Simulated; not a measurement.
# Ab initio melt-quench of Bi7.4O65.4Te27.2 (162 atoms), part 4 of 5

Aim: cool Bi7.4O65.4Te27.2 (162 atoms) from the melt with forces from DFT, and see what structure freezes in.

Kohn-Sham DFT, PBE+D3(BJ), PAW (set soft_2, large core), plane waves.

The cell: 12 Bi, 106 O and 44 Te. The Brillouin zone is sampled at Γ only, in a cell whose shortest periodic width is 14 Å. No spin–orbit coupling is included.

So far, density (g/cm³): step 5 (local order late in the run) 6.03.

## (8) Distances and neighbours late in the run

The g(r) is a mean over the second half; what follows it is taken at the last frame.

Density 6.03 g/cm³, 16.69 Å³ an atom.

Mean of 14 frames. Pair distribution functions g(r), in bins of 0.2 Å:

| r (Å) | total | O-O | O-Te | O-Bi | Te-Te | Te-Bi | Bi-Bi |
| --- | --- | --- | --- | --- | --- | --- | --- |
| 1.40 | 0.04 | 0.09 | 0.00 | 0.00 | 0.00 | 0.00 | 0.00 |
| 1.60 | 0.00 | 0.00 | 0.00 | 0.00 | 0.00 | 0.00 | 0.00 |
| 1.80 | 0.83 | 0.00 | 2.34 | 0.00 | 0.00 | 0.00 | 0.00 |
| 2.00 | 1.87 | 0.00 | 5.20 | 0.20 | 0.00 | 0.00 | 0.00 |
| 2.20 | 0.76 | 0.00 | 1.15 | 3.66 | 0.00 | 0.00 | 0.00 |
| 2.40 | 0.67 | 0.12 | 0.70 | 3.79 | 0.00 | 0.00 | 0.00 |
| 2.60 | 0.95 | 1.26 | 0.71 | 1.69 | 0.00 | 0.00 | 0.00 |
| 2.80 | 1.44 | 2.67 | 0.58 | 0.89 | 0.00 | 0.00 | 0.00 |
| 3.00 | 1.18 | 2.10 | 0.58 | 0.76 | 0.01 | 0.02 | 0.00 |
| 3.20 | 0.86 | 1.26 | 0.66 | 0.45 | 0.47 | 0.27 | 0.00 |
| 3.40 | 0.84 | 0.91 | 0.64 | 0.53 | 1.74 | 1.10 | 0.00 |
| 3.60 | 0.89 | 0.67 | 0.71 | 0.56 | 2.29 | 3.24 | 0.32 |
| 3.80 | 0.88 | 0.62 | 0.77 | 0.57 | 1.83 | 3.44 | 1.53 |
| 4.00 | 0.89 | 0.61 | 0.94 | 0.72 | 1.37 | 2.61 | 3.06 |
| 4.20 | 0.96 | 0.82 | 1.04 | 0.88 | 1.36 | 1.16 | 0.55 |
| 4.40 | 1.04 | 0.98 | 1.19 | 0.87 | 1.03 | 1.00 | 0.33 |
| 4.60 | 1.19 | 1.10 | 1.39 | 1.12 | 0.96 | 1.04 | 1.06 |
| 4.80 | 1.14 | 1.11 | 1.19 | 1.27 | 1.01 | 0.92 | 0.74 |
| 5.00 | 1.11 | 1.14 | 1.08 | 1.47 | 0.86 | 0.68 | 0.56 |
| 5.20 | 1.06 | 1.13 | 1.02 | 1.29 | 0.81 | 0.50 | 0.16 |
| 5.40 | 0.96 | 1.06 | 0.95 | 1.00 | 0.80 | 0.45 | 0.25 |
| 5.60 | 0.97 | 1.08 | 0.96 | 0.89 | 0.76 | 0.65 | 0.79 |
| 5.80 | 0.96 | 0.95 | 1.07 | 0.85 | 0.73 | 0.71 | 0.25 |
| 6.00 | 0.95 | 0.90 | 1.06 | 0.90 | 0.81 | 0.86 | 1.03 |
| 6.20 | 0.92 | 0.87 | 0.96 | 1.00 | 0.88 | 0.86 | 1.03 |
| 6.40 | 0.93 | 0.89 | 0.91 | 1.00 | 1.15 | 1.10 | 0.44 |
| 6.60 | 0.98 | 0.92 | 0.95 | 1.01 | 1.20 | 1.23 | 1.44 |
| 6.80 | 1.01 | 1.02 | 0.97 | 0.94 | 1.19 | 1.11 | 1.20 |

Bonds by pair of elements; cutoffs follow the first minimum of g(r), held within bounds set by covalent radii, and pairs that aren't listed don't count as bonded:

| pair A-B | cutoff (Å) | bonds | mean length (Å) | spread (Å) | shortest (Å) | B about A | A about B |
| --- | --- | --- | --- | --- | --- | --- | --- |
| O-O | 1.49 | 1 | 1.47 | 0 | 1.47 | 0.019 | 0.019 |
| O-Te | 2.43 | 158 | 2.01 | 0.139 | 1.82 | 1.49 | 3.59 |
| O-Bi | 2.85 | 70 | 2.43 | 0.192 | 2.11 | 0.66 | 5.83 |

The cutoff for O-Bi falls short of the minimum of g(r), so counts run low and odd coordinations can be artefacts.

How many atoms have how many bonded neighbours:

| element | mean | 1 | 2 | 3 | 4 | 5 | 6 | 7 | 8 |
| --- | --- | --- | --- | --- | --- | --- | --- | --- | --- |
| Bi | 5.83 | 0 | 0 | 0 | 3 | 1 | 5 | 1 | 2 |
| O | 2.17 | 7 | 74 | 25 | 0 | 0 | 0 | 0 | 0 |
| Te | 3.59 | 0 | 0 | 20 | 22 | 2 | 0 | 0 | 0 |

For some of the pairs, g(r) has its first main peak near 2.8 Å (O-O), 1.9 Å (O-Te), 2.4 Å (O-Bi), 3.6 Å (Te-Te), 3.8 Å (Te-Bi) and 4.0 Å (Bi-Bi). 1 O–O bond of about 1.47 Å is present, a peroxide length; random starts, short melts and fast quenches favour such defects.

## (9) Cell and atoms relaxed

Cell and atoms are freed together, to release stress as well as forces.

input.yaml

```yaml
crystal:
  lattice:
    - [13.9311, 0.0, 0.0]
    - [0.0, 13.9311, 0.0]
    - [0.0, 0.0, 13.9311]
  atoms:
    - { symbol: Bi, position: [0.41986, 0.07617, 0.6876] }
    - { symbol: Bi, position: [0.3555, 0.59959, 0.44614] }
    - { symbol: Bi, position: [0.0642, 0.97462, 0.15294] }
    - { symbol: Bi, position: [0.94543, 0.83565, 0.45338] }
    - { symbol: Bi, position: [0.03054, 0.33859, 0.85115] }
    - { symbol: Bi, position: [0.71456, 0.65746, 0.90295] }
    - { symbol: Bi, position: [0.81448, 0.14683, 0.83157] }
    - { symbol: Bi, position: [0.35891, 0.03868, 0.00186] }
    - { symbol: Bi, position: [0.18878, 0.07311, 0.52108] }
    - { symbol: Bi, position: [0.38513, 0.64179, 0.02929] }
    - { symbol: Bi, position: [0.63047, 0.5281, 0.41613] }
    - { symbol: Bi, position: [0.90744, 0.57109, 0.34601] }
    - { symbol: O, position: [0.21434, 0.92554, 0.0951] }
    - { symbol: O, position: [0.4447, 0.47711, 0.78005] }
    - { symbol: O, position: [0.11285, 0.09652, 0.67696] }
    - { symbol: O, position: [0.79565, 0.50914, 0.00233] }
    - { symbol: O, position: [0.93121, 0.36565, 0.99895] }
    - { symbol: O, position: [0.50668, 0.89504, 0.82768] }
    - { symbol: O, position: [0.50371, 0.29136, 0.34608] }
    - { symbol: O, position: [0.08952, 0.78843, 0.45585] }
    - { symbol: O, position: [0.21863, 0.64471, 0.51803] }
    - { symbol: O, position: [0.94352, 0.30494, 0.40428] }
    - { symbol: O, position: [0.20267, 0.95837, 0.79811] }
    - { symbol: O, position: [0.10343, 0.81797, 0.20681] }
    - { symbol: O, position: [0.3345, 0.53563, 0.14938] }
    - { symbol: O, position: [0.13332, 0.13392, 0.09573] }
    - { symbol: O, position: [0.33675, 0.21236, 0.72177] }
    - { symbol: O, position: [0.32009, 0.66545, 0.7359] }
    - { symbol: O, position: [0.83421, 0.60138, 0.16203] }
    - { symbol: O, position: [0.25178, 0.89572, 0.36484] }
    - { symbol: O, position: [0.98695, 0.98129, 0.79306] }
    - { symbol: O, position: [0.49557, 0.27546, 0.9593] }
    [... 124 atom lines left out ...]
    - { symbol: Te, position: [0.52967, 0.46801, 0.88471] }
    - { symbol: Te, position: [0.40539, 0.29819, 0.0511] }
    - { symbol: Te, position: [0.8637, 0.94725, 0.65033] }
    - { symbol: Te, position: [0.79478, 0.34646, 0.99328] }
    - { symbol: Te, position: [0.70947, 0.97336, 0.43858] }
    - { symbol: Te, position: [0.88273, 0.31036, 0.24726] }
kpoints:
  mp_grid: { grid: [1, 1, 1] }
hamiltonian:
  xc: pbe
  pseudopotentials: { kind: paw, core: large }
  dispersion: d3bj
scf:
  occupations: { method: fermi_dirac, width: 0.05 }
output:
  forces: true
relax:
  f_tol: 0.05
  max_steps: 150
  cell: {}
```

Command:

```console
$ dft run input.yaml --threads 32 --pin off --max-ram 92160MiB --backend cuda --events-out ev --progress --plain --runs-dir out --max-vram 78GiB
```

Numbers of over 12 decimals in the logs are rounded to 6 here.

The program printed:

```text
[...]
Crystal: 162 atoms, lattice volume = 2703.686 Å³
Basis set: ecut = 420 eV, 52635 PW (Γ), exchange–correlation on 192×192×192 points (8 copies of the dense FFT grid, shifted against one another)
Bands: 702, of which v1, the nominal top of the filled ones, is band 540 counted from 1 (539 counted from 0)
Symmetry: 1 space group operations
[...]
k-points: 1
[...]
SCF iter   1: F=—  HF=-426473.841231 eV  |F-HF|=—  |Δ(HF+E_count)|=         —  Δρ=8.48e-2  dr2=2.50e2  ethr=3.10e-3  ⟨swp⟩=6.0  Hψ=2798  notcnv=0
[...]
SCF iter   2: F=—  HF=-426415.150696 eV  |F-HF|=—  |Δ(HF+E_count)|=    5.87e1  Δρ=4.29e-2  dr2=3.15e1  ethr=3.10e-3  ⟨swp⟩=3.0  Hψ=1389  notcnv=0  defer=141
[...]
SCF iter  15: F=-426407.608172 eV  HF=-426407.608172 eV  |F-HF|=1.02e-8  |Δ(HF+E_count)|=   8.35e-8  Δρ=1.38e-6  dr2=5.47e-8  ethr=9.26e-12  ⟨swp⟩=3.0  Hψ=1714  notcnv=0
SCF 1 converged in 15 iterations: F = -426407.608172 eV  dr2 = 5.47e-8
[...]
relax step   1: F+E_penalty+E_count = -426407.60817235 eV  Δ(F+E_penalty+E_count) = +0.000e0 eV  max|allowed force component| = 2.355e0 eV/Å  Δτ_max = 0.0000 Å  P = +0.288 GPa  Ω = 2703.686 Å³  (15 SCF iters, dr2 threshold 1.00e-7 eV, accepted)
[... from here on, the SCF cycles and remarks between the steps are left out ...]
relax step   2: F+E_penalty+E_count = -426411.50200912 eV  Δ(F+E_penalty+E_count) = -3.894e0 eV  max|allowed force component| = 1.289e0 eV/Å  Δτ_max = 0.1947 Å  P = -0.450 GPa  Ω = 2710.671 Å³  energy of the carried Pulay correction = -2.381e-2 eV  (9 SCF iters, dr2 threshold 1.62e-5 eV, accepted)
relax step   5: F+E_penalty+E_count = -426413.38925870 eV  Δ(F+E_penalty+E_count) = -1.743e-1 eV  max|allowed force component| = 2.622e-1 eV/Å  Δτ_max = 0.0692 Å  P = +0.038 GPa  Ω = 2726.543 Å³  energy of the carried Pulay correction = -7.769e-2 eV  (8 SCF iters, dr2 threshold 1.08e-5 eV, accepted)
relax step   8: F+E_penalty+E_count = -426413.60835929 eV  Δ(F+E_penalty+E_count) = -2.837e-2 eV  max|allowed force component| = 1.071e-1 eV/Å  Δτ_max = 0.0319 Å  P = +0.002 GPa  Ω = 2727.844 Å³  energy of the carried Pulay correction = -8.210e-2 eV  (8 SCF iters, dr2 threshold 9.96e-7 eV, accepted)
relax step  11: F+E_penalty+E_count = -426413.66215025 eV  Δ(F+E_penalty+E_count) = -1.959e-2 eV  max|allowed force component| = 8.524e-2 eV/Å  Δτ_max = 0.0336 Å  P = +0.032 GPa  Ω = 2728.807 Å³  energy of the carried Pulay correction = -8.535e-2 eV  (8 SCF iters, dr2 threshold 1.74e-6 eV, accepted)
relax step  14: F+E_penalty+E_count = -426413.66655535 eV  Δ(F+E_penalty+E_count) = -3.069e-3 eV  max|allowed force component| = 5.037e-2 eV/Å  Δτ_max = 0.0191 Å  P = -0.005 GPa  Ω = 2731.403 Å³  energy of the carried Pulay correction = -9.413e-2 eV  (8 SCF iters, dr2 threshold 2.14e-7 eV, accepted)
relax step  17: F+E_penalty+E_count = -426413.84093190 eV  Δ(F+E_penalty+E_count) = +6.357e-3 eV  max|allowed force component| = 3.698e-2 eV/Å  Δτ_max = 0.0223 Å  P = -0.012 GPa  Ω = 2735.719 Å³  energy of the carried Pulay correction = -1.507e-2 eV  (9 SCF iters, dr2 threshold 1.37e-7 eV, accepted)
relax step  18: F+E_penalty+E_count = -426413.83802427 eV  Δ(F+E_penalty+E_count) = +2.908e-3 eV  max|allowed force component| = 2.657e-2 eV/Å  Δτ_max = 0.0141 Å  P = -0.021 GPa  Ω = 2737.965 Å³  energy of the carried Pulay correction = -2.241e-2 eV  (11 SCF iters, dr2 threshold 7.89e-9 eV, accepted)
relax step  19: F+E_penalty+E_count = -426413.86360570 eV  Δ(F+E_penalty+E_count) = -2.558e-2 eV  max|allowed force component| = 2.680e-2 eV/Å  Δτ_max = 0.0000 Å  P = -0.017 GPa  Ω = 2737.965 Å³  stress off target by 3.31e-2 GPa  SCF on the basis re-selected at this cell (its energy is not comparable with the rows above)  (6 SCF iters)
[...]
SCF converged after 6 iterations
Free energy (F): -426413.863606 eV
[...]
Internal energy: -426413.863605 eV  (E = F + TS)
E sigma→0 (E₀):  -426413.863605 eV
Entropy (-TS):   -0.000001 eV (-0.000 meV/atom)
Fermi energy:    7.178836 eV
[...]
--- Forces (eV/Å), atoms counted from 1 ---
[... 162 lines of forces left out ...]
  max |Σ_I F_I| component: 1.02e-4 eV/Å
--- Stress (GPa, compression-positive) ---
       -0.029648       0.005880      -0.007484
        0.005880      -0.016658      -0.003969
       -0.007484      -0.003969      -0.003699
  P = ⅓ Tr σ = -0.0167 GPa (-0.167 kbar)
--- Band table (eV) ---
[... left out ...]
--- Relaxed structure (17 steps of the walk, 17 accepted, 2 SCFs on fresh bases) ---
  F+E_penalty+E_count = -426413.86360570 eV   max|allowed force component| = 2.680e-2 eV/Å   (the final SCF, on the basis selected at the relaxed cell)
  cell:  # Å, volume = 2737.9653 Å³
    - [13.822021, -0.027678, -0.205610]
    - [-0.027678, 13.935521, 0.047562]
    - [-0.205610, 0.047562, 14.217827]
  atoms:
[... 162 atom lines left out ...]
```

Wall time 23 s (1 × NVIDIA GB200 with 32 threads of Arm Neoverse V2, shared host); peak memory 1.4 GiB.

That memory is the host's.

The program notes that the band table was not solved further than the SCF left it.

Step by step:

| step | energy less that of the first step (eV) | largest force component (eV/Å) | pressure (GPa) | volume (Å³) |
| --- | --- | --- | --- | --- |
| 1 | 0.0000 | 2.3555 | 0.29 | 2703.69 |
| 2 | -3.8938 | 1.2894 | -0.45 | 2710.67 |
| 3 | -5.0723 | 0.5142 | -0.27 | 2713.13 |
| 4 | -5.6067 | 0.4159 | -0.12 | 2726.91 |
| 5 | -5.7811 | 0.2622 | 0.04 | 2726.54 |
| 6 | -5.8117 | 0.4227 | 0.07 | 2718.10 |
| 7 | -5.9718 | 0.1262 | -0.02 | 2727.81 |
| 8 | -6.0002 | 0.1071 | 0.00 | 2727.84 |
| 9 | -6.0209 | 0.1402 | -0.02 | 2730.80 |
| 10 | -6.0344 | 0.1666 | -0.03 | 2730.95 |
| 11 | -6.0540 | 0.0852 | 0.03 | 2728.81 |
| 12 | -6.0543 | 0.0548 | 0.00 | 2730.61 |
| 13 | -6.0553 | 0.0585 | -0.01 | 2731.42 |
| 14 | -6.0584 | 0.0504 | -0.01 | 2731.40 |
| 15 | -6.0613 | 0.0310 | 0.00 | 2731.10 |
| 16 | -6.2391 | 0.0311 | 0.08 | 2731.10 |
| 17 | -6.2328 | 0.0370 | -0.01 | 2735.72 |
| 18 | -6.2299 | 0.0266 | -0.02 | 2737.97 |
| 19* | -6.2554 | 0.0268 | -0.02 | 2737.97 |

Relaxation steps marked * repeat the geometry before them on a plane-wave basis chosen anew for their cell, so energy and pressure can jump there. The log counts 2 steps on a newly chosen plane-wave basis, not all of them marked here; energy and pressure can jump at such steps.

| cell as run | before | after | change |
| --- | --- | --- | --- |
| a (Å) | 13.931 | 13.824 | -0.8 % |
| b (Å) | 13.931 | 13.936 | +0.0 % |
| c (Å) | 13.931 | 14.219 | +2.1 % |
| α (°) | 90.00 | 89.61 | -0.4 % |
| β (°) | 90.00 | 91.68 | +1.9 % |
| γ (°) | 90.00 | 90.23 | +0.3 % |
| volume (Å³/atom) | 16.69 | 16.90 | +1.3 % |

The atoms that moved most (Å, as changes of fractional coordinates times the final cell):

| atom | dx | dy | dz | length |
| --- | --- | --- | --- | --- |
| O60 | -0.314 | -0.141 | 0.240 | 0.419 |
| Bi7 | 0.276 | 0.018 | 0.300 | 0.408 |
| O41 | 0.373 | 0.074 | -0.138 | 0.404 |
| O46 | -0.177 | 0.113 | -0.333 | 0.394 |
| O26 | -0.100 | -0.169 | -0.327 | 0.381 |
| Te131 | -0.216 | 0.172 | -0.237 | 0.364 |
| O77 | 0.340 | -0.093 | 0.088 | 0.363 |
| O73 | 0.151 | -0.199 | 0.238 | 0.345 |

The relaxation changed the energy by -38.6 meV/atom, and atoms moved by 0.22 Å r.m.s., 0.42 Å at most.

## (10) Structure statistics after relaxation

Density 5.95 g/cm³, 16.90 Å³ an atom.

Pair distribution functions g(r), in bins of 0.2 Å:

| r (Å) | total | O-O | O-Te | O-Bi | Te-Te | Te-Bi | Bi-Bi |
| --- | --- | --- | --- | --- | --- | --- | --- |
| 1.40 | 0.04 | 0.10 | 0.00 | 0.00 | 0.00 | 0.00 | 0.00 |
| 1.60 | 0.00 | 0.00 | 0.00 | 0.00 | 0.00 | 0.00 | 0.00 |
| 1.80 | 0.79 | 0.00 | 2.21 | 0.00 | 0.00 | 0.00 | 0.00 |
| 2.00 | 1.96 | 0.00 | 5.50 | 0.00 | 0.00 | 0.00 | 0.00 |
| 2.20 | 0.66 | 0.00 | 0.94 | 3.37 | 0.00 | 0.00 | 0.00 |
| 2.40 | 0.79 | 0.00 | 0.78 | 5.25 | 0.00 | 0.00 | 0.00 |
| 2.60 | 0.85 | 1.13 | 0.79 | 0.90 | 0.00 | 0.00 | 0.00 |
| 2.80 | 1.66 | 3.19 | 0.63 | 0.76 | 0.00 | 0.00 | 0.00 |
| 3.00 | 1.08 | 1.91 | 0.52 | 0.86 | 0.00 | 0.00 | 0.00 |
| 3.20 | 0.87 | 1.22 | 0.70 | 0.58 | 0.32 | 0.40 | 0.00 |
| 3.40 | 0.70 | 0.73 | 0.55 | 0.37 | 1.76 | 0.70 | 0.00 |
| 3.60 | 0.94 | 0.78 | 0.62 | 0.40 | 2.77 | 3.50 | 0.00 |
| 3.80 | 0.91 | 0.66 | 0.83 | 0.59 | 1.33 | 3.97 | 3.16 |
| 4.00 | 0.91 | 0.63 | 0.99 | 0.80 | 1.53 | 2.07 | 1.90 |
| 4.20 | 0.83 | 0.67 | 0.92 | 0.92 | 1.22 | 0.93 | 0.00 |
| 4.40 | 1.15 | 1.01 | 1.34 | 1.01 | 1.10 | 1.38 | 0.78 |
| 4.60 | 1.17 | 1.22 | 1.24 | 1.01 | 1.13 | 0.79 | 0.69 |
| 4.80 | 1.21 | 1.14 | 1.35 | 1.23 | 0.88 | 1.16 | 0.67 |
| 5.00 | 1.10 | 1.14 | 1.00 | 1.68 | 0.73 | 0.92 | 0.60 |
| 5.20 | 0.93 | 0.96 | 1.00 | 1.07 | 0.62 | 0.23 | 0.00 |
| 5.40 | 1.08 | 1.19 | 1.00 | 1.21 | 1.09 | 0.35 | 0.54 |
| 5.60 | 0.96 | 1.08 | 0.96 | 0.71 | 0.83 | 0.53 | 0.48 |
| 5.80 | 0.94 | 0.98 | 1.00 | 0.79 | 0.67 | 0.73 | 1.33 |
| 6.00 | 0.97 | 0.90 | 1.12 | 1.12 | 0.66 | 0.57 | 0.84 |
| 6.20 | 0.87 | 0.84 | 0.80 | 0.89 | 1.15 | 1.29 | 0.39 |
| 6.40 | 0.96 | 0.86 | 1.00 | 0.96 | 1.12 | 1.31 | 1.85 |
| 6.60 | 1.02 | 1.00 | 1.02 | 0.96 | 1.24 | 1.14 | 0.35 |
| 6.80 | 1.01 | 1.02 | 0.98 | 0.90 | 1.07 | 1.21 | 0.99 |

Bonds by pair of elements; cutoffs follow the first minimum of g(r), held within bounds set by covalent radii, and pairs that aren't listed don't count as bonded:

| pair A-B | cutoff (Å) | bonds | mean length (Å) | spread (Å) | shortest (Å) | B about A | A about B |
| --- | --- | --- | --- | --- | --- | --- | --- |
| O-O | 1.49 | 1 | 1.44 | 0 | 1.44 | 0.019 | 0.019 |
| O-Te | 2.27 | 142 | 1.97 | 0.092 | 1.84 | 1.34 | 3.23 |
| O-Bi | 2.73 | 61 | 2.35 | 0.132 | 2.1 | 0.575 | 5.08 |

The cutoff for O-Bi falls short of the minimum of g(r), so counts run low and odd coordinations can be artefacts.

How many atoms have how many bonded neighbours:

| element | mean | 1 | 2 | 3 | 4 | 5 | 6 | 7 |
| --- | --- | --- | --- | --- | --- | --- | --- | --- |
| Bi | 5.08 | 0 | 0 | 0 | 4 | 4 | 3 | 1 |
| O | 1.93 | 15 | 83 | 8 | 0 | 0 | 0 | 0 |
| Te | 3.23 | 0 | 0 | 34 | 10 | 0 | 0 | 0 |

Bond angles, per cent of each kind in bins of 5°:

| angle (°) | O-Te-O | O-Bi-O | Bi-O-Te | Te-O-Te |
| --- | --- | --- | --- | --- |
| 60–65 | 0.0 | 2.3 | 0.0 | 0.0 |
| 65–70 | 0.0 | 4.6 | 0.0 | 0.0 |
| 70–75 | 0.0 | 13.1 | 0.0 | 0.0 |
| 75–80 | 4.9 | 12.3 | 0.0 | 0.0 |
| 80–85 | 13.0 | 13.1 | 0.0 | 0.0 |
| 85–90 | 18.5 | 7.7 | 0.0 | 0.0 |
| 90–95 | 21.6 | 10.0 | 1.7 | 0.0 |
| 95–100 | 25.3 | 3.9 | 1.7 | 0.0 |
| 100–105 | 7.4 | 4.6 | 0.0 | 2.6 |
| 105–110 | 2.5 | 0.8 | 8.5 | 15.8 |
| 110–115 | 0.0 | 0.8 | 18.6 | 10.5 |
| 115–120 | 0.0 | 0.0 | 16.9 | 21.1 |
| 120–125 | 0.0 | 2.3 | 16.9 | 13.2 |
| 125–130 | 0.0 | 3.9 | 8.5 | 15.8 |
| 130–135 | 0.0 | 3.9 | 10.2 | 7.9 |
| 135–140 | 0.0 | 1.5 | 11.9 | 2.6 |
| 140–145 | 0.0 | 1.5 | 1.7 | 7.9 |
| 145–150 | 0.0 | 3.9 | 1.7 | 2.6 |
| 150–155 | 2.5 | 3.1 | 1.7 | 0.0 |
| 155–160 | 0.6 | 4.6 | 0.0 | 0.0 |
| 160–165 | 0.0 | 0.0 | 0.0 | 0.0 |
| 165–170 | 1.8 | 0.8 | 0.0 | 0.0 |
| 170–175 | 1.2 | 1.5 | 0.0 | 0.0 |
| 175–180 | 0.6 | 0.0 | 0.0 | 0.0 |

Bond angles (no mean is given where the spread exceeds 20°):

| angle | count | mean (°) | spread (°) |
| --- | --- | --- | --- |
| O-Te-O | 162 | 96.7 | 19.3 |
| O-Bi-O | 130 | - | - |
| Bi-O-Te | 59 | 122 | 11.8 |
| Te-O-Te | 38 | 122 | 11.3 |
| Bi-O-Bi | 8 | 111 | 14.3 |

Bond length by coordination (bonds to H left out):

| element | coordination | atoms | mean bond length (Å) |
| --- | --- | --- | --- |
| Bi | 4 | 4 | 2.28 |
| Bi | 5 | 4 | 2.33 |
| Bi | 6 | 3 | 2.41 |
| Bi | 7 | 1 | 2.45 |
| O | 1 | 15 | 1.88 |
| O | 2 | 83 | 2.07 |
| O | 3 | 8 | 2.24 |
| Te | 3 | 34 | 1.94 |
| Te | 4 | 10 | 2.03 |

First main peaks of g(r), for some of the pairs, lie near 2.9 Å (O-O), 1.9 Å (O-Te), 2.3 Å (O-Bi), 3.6 Å (Te-Te), 3.7 Å (Te-Bi) and 3.8 Å (Bi-Bi). 1 O–O bond of about 1.44 Å is present, a peroxide length; random starts, short melts and fast quenches favour such defects.

(Continued in part 5 of 5.)

[Logs are printed without paths, hosts, clocks, repeated set-up lines and the standing remarks that a program may print on its own settings, such as how far it seeks lower states.]

[Hosts, paths, dates, database ids (printed as entryN), source tags and the programs' standing remarks are cut or masked in the printed files.]
